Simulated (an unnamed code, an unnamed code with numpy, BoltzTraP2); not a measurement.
# Strain and the band edges of CsNaBr2 (invented, alpha-NaFeO2 type), part 2 of 2

Aim: how do the band edges of CsNaBr2 (invented, alpha-NaFeO2 type) move and split under small strains? The cell was relaxed beforehand at this level; its volume lies 2.8 % under that of the starting entry.

unnamed code; DFT PBEsol, scalar-relativistic, plane waves, PAW.

So far. Step 5 (Strained cell: uniform, -0.5 %): The pressure is 0.25 GPa.

### Step 8. Strained cell: along z, +0.5 %

A stretch along z gives the potentials and stresses for that axis.

The cell differs from the one that the last finished run ended in (a 8.213 → 8.253 Å, b 8.213 → 8.253 Å, c 8.216 → 8.253 Å).

input.yaml

```yaml
crystal:
  lattice:
    - [2.2821949649, 1.3176260472, 7.8207096002]
    - [-2.2821949649, 1.3176260472, 7.8207096002]
    - [0.0, -2.6352515848, 7.8207096869]
  atoms:
    - { symbol: Na, position: [1.0, 0.0, 0.0] }
    - { symbol: Cs, position: [0.5, 0.5, 0.5] }
    - { symbol: Br, position: [0.2663044792, 0.2663044792, 0.2663044792] }
    - { symbol: Br, position: [0.7336955208, 0.7336955208, 0.7336955208] }
kpoints:
  mp_grid: { grid: [6, 6, 6] }
hamiltonian:
  xc: pbesol
scf:
  occupations: { method: gaussian, width: 0.01 }
  n_extra_bands: 7
output:
  forces: true
  stress: true
  eigenvalues: true
  eigenstates: { kpoints: [[0.0, 0.0, 0.0], [0.0, 0.0, 0.0]] }
  write_potential: true
  volumetric_format: npy
relax:
  adjacent_minimum: "off"
  f_tol: 0.002
  max_steps: 30
```

Launch:

```console
dft run input.yaml --threads 2 --pin off --max-ram 5120MiB --backend cpu --events-out ev --progress --plain --runs-dir out
```

Numbers of over 12 decimals in the logs are rounded to 6 here.

The log of the run:

```text
[...]
Crystal: 4 atoms, lattice volume = 141.105 Å³
Basis set: ecut = 420 eV, 2799 PW (Γ), FFT grids on a1−a2, a2, −a2+a3, exchange–correlation on 64×120×64 points (8 copies of the dense FFT grid, shifted against one another)
Bands: 23, of which v1, the nominal top of the filled ones, is band 16 counted from 1 (15 counted from 0)
Symmetry: 12 space group operations
[...]
--- Relaxed structure (2 steps of the walk, 2 accepted, 0 SCFs on fresh bases) ---
  F+E_penalty+E_count = -12541.14364808 eV   max|allowed force component| = 1.868e-3 eV/Å
  atoms:
    - { symbol: Na, position: [1.0, -5.551115123125783e-17, -5.551115123125783e-17] }
    - { symbol: Cs, position: [0.500000, 0.500000, 0.500000] }
    - { symbol: Br, position: [0.266205, 0.266205, 0.266205] }
    - { symbol: Br, position: [0.733795, 0.733795, 0.733795] }
[key lines of the parts left out:]
SCF converged after 4 iterations
Free energy (F): -12541.143648 eV
Fermi energy:    3.780479 eV
P = ⅓ Tr σ = -0.0924 GPa (-0.924 kbar)
```

Run time: 7.4 s. Hardware: 2 threads of Arm Neoverse V2, shared host; peak memory 0.44 GiB.

From the run's Fermi level; bands 1 to 16 are filled. Levels at the listed points:

```tsv
k1	k2	k3	band 14 (eV)	band 15 (eV)	band 16 (eV)	band 17 (eV)	band 18 (eV)	band 19 (eV)
0	0	0	-2.083	-2.083	-1.969	1.969	3.772	4.243
0	0	0	-2.083	-2.083	-1.969	1.969	3.772	4.243
```

### Step 9. Strained cell: along z, -0.5 %

The opposite sign, so that central differences cancel the even orders.

The cell differs from the one that the last finished run ended in (a 8.253 → 8.179 Å, b 8.253 → 8.179 Å, c 8.253 → 8.179 Å, α 32.1 → 32.4°, β 32.1 → 32.4°, γ 32.1 → 32.4°).

input.yaml: that of step 8 with these lines changed.

```diff
@@ -2,5 +2,5 @@
   lattice:
-    - [2.2821949649, 1.3176260472, 7.8207096002]
-    - [-2.2821949649, 1.3176260472, 7.8207096002]
-    - [0.0, -2.6352515848, 7.8207096869]
+    - [2.2821949649, 1.3176260472, 7.7428915943]
+    - [-2.2821949649, 1.3176260472, 7.7428915943]
+    - [0.0, -2.6352515848, 7.7428916801]
   atoms:
```

The log of the run:

```text
[...]
Crystal: 4 atoms, lattice volume = 139.701 Å³
Basis set: ecut = 420 eV, 2773 PW (Γ), FFT grids on a1−a2, a2, −a2+a3, exchange–correlation on 64×120×64 points (8 copies of the dense FFT grid, shifted against one another)
Bands: 23, of which v1, the nominal top of the filled ones, is band 16 counted from 1 (15 counted from 0)
Symmetry: 12 space group operations
[...]
--- Relaxed structure (2 steps of the walk, 2 accepted, 0 SCFs on fresh bases) ---
  F+E_penalty+E_count = -12541.14364489 eV   max|allowed force component| = 1.472e-3 eV/Å
  atoms:
    - { symbol: Na, position: [1.0, -5.551115123125783e-17, 0.0] }
    - { symbol: Cs, position: [0.5, 0.5, 0.500000] }
    - { symbol: Br, position: [0.266395, 0.266395, 0.266395] }
    - { symbol: Br, position: [0.733605, 0.733605, 0.733605] }
[key lines of the parts left out:]
SCF converged after 4 iterations
Free energy (F): -12541.143645 eV
Fermi energy:    3.876997 eV
P = ⅓ Tr σ = 0.0891 GPa (0.891 kbar)
```

Run time: 7.2 s. Hardware: 2 threads; peak memory 0.44 GiB; 14 s of CPU time.

From the run's Fermi level; bands 1 to 16 are filled. Levels at the listed points:

```tsv
k1	k2	k3	band 14 (eV)	band 15 (eV)	band 16 (eV)	band 17 (eV)	band 18 (eV)	band 19 (eV)
0	0	0	-2.115	-2.115	-1.975	1.975	3.793	4.232
0	0	0	-2.115	-2.115	-1.975	1.975	3.793	4.232
```

### Step 10. Deformation potentials

Levels of different cells share no zero. Differences between bands need none; single edges are taken against a deep semicore band.

This step: DFT PBEsol, scalar-relativistic, plane waves, PAW (unnamed code with numpy post-processing).

Numbers from this step:

```yaml
modulus_for_uniform_scaling_voigt: 15.9 GPa
conduction_volume_potential: 0.342 eV, from the deepest semicore band
valence_volume_potential: 1.962 eV, from the deepest semicore band
longitudinal_constants: 21.6, 21.6, 28.6 GPa, along x, y and z of the run's Cartesian frame, ions relaxed
effective_acoustic_potentials: 1.26, 2.13 eV, electrons and holes, as the scattering model takes them: the volume part, with a shear part where a uniaxial potential or b and d were obtained; below cubic symmetry the r.m.s. over the strain directions that were run, each counted once
bulk_modulus: 15.4 GPa
volume_deformation_potential_of_the_gap: -1.621 eV, dE_gap/dlnV
pressure_coefficient_of_the_gap: 112.5 meV/GPa
```

Central differences at +-0.005; hydro per unit volume strain; mean over a degenerate set; potential at the nuclei: smooth potential under a Gaussian of 0.2 Å, mean over atoms; neither reference gives absolute potentials. Deformation, by row:

```tsv
strain	band	point	kx (Å⁻¹)	ky (Å⁻¹)	kz (Å⁻¹)	dE/d(strain), from the electrostatic potential at the nuclei (eV)	the same from the deepest semicore band (eV)	lowest branch less the mean (eV)	highest branch less the mean (eV)
hydro	conduction	Γ	0	0	0	-	0.342	-	-
hydro	valence	Γ	0	0	0	-	1.962	-	-
xx	conduction	Γ	0	0	0	-	1.073	-	-
xx	valence	Γ	0	0	0	-	3.007	-	-
zz	conduction	Γ	0	0	0	-	-1.421	-	-
zz	valence	Γ	0	0	0	-	-0.244	-	-
```

One per cent more volume, by uniform scaling, moves the gap of 3.94 eV by -16 meV.

### Step 11. Summary of results

```yaml
modulus_for_uniform_scaling_voigt: 15.9 GPa
conduction_volume_potential: 0.342 eV, from the deepest semicore band
valence_volume_potential: 1.962 eV, from the deepest semicore band
longitudinal_constants: 21.6, 21.6, 28.6 GPa, along x, y and z of the run's Cartesian frame, ions relaxed
effective_acoustic_potentials: 1.26, 2.13 eV, electrons and holes, as the scattering model takes them: the volume part, with a shear part where a uniaxial potential or b and d were obtained; below cubic symmetry the r.m.s. over the strain directions that were run, each counted once
bulk_modulus: 15.4 GPa
volume_deformation_potential_of_the_gap: -1.621 eV, dE_gap/dlnV
pressure_coefficient_of_the_gap: 112.5 meV/GPa
```

What this shows: The gap changes by -1.62 eV per unit of uniform volume strain, and by 112 meV per GPa of hydrostatic pressure. Uniform shrinking of the cell opens the gap. Differences between bands need no reference. Shifts of a single edge depend on the reference, and the one used here is not absolute. Spin–orbit coupling is left out, which can shift and split bands of the heavier elements. The structure was built on a prototype and is not known to exist; its stability against other structures was not tested. Below cubic symmetry pressure strains the axes unequally, so the pressure coefficient is built from the potentials along the axes and differs from −a/B.

[Launcher and loader lines and one remark on files are left out of these logs.]

[Logs are printed without paths, hosts, clocks, repeated set-up lines and the standing remarks that a program may print on its own settings, such as how far it seeks lower states.]

[Hosts, paths, dates, database ids (printed as entryN), source tags and the programs' standing remarks are cut or masked in the printed files.]
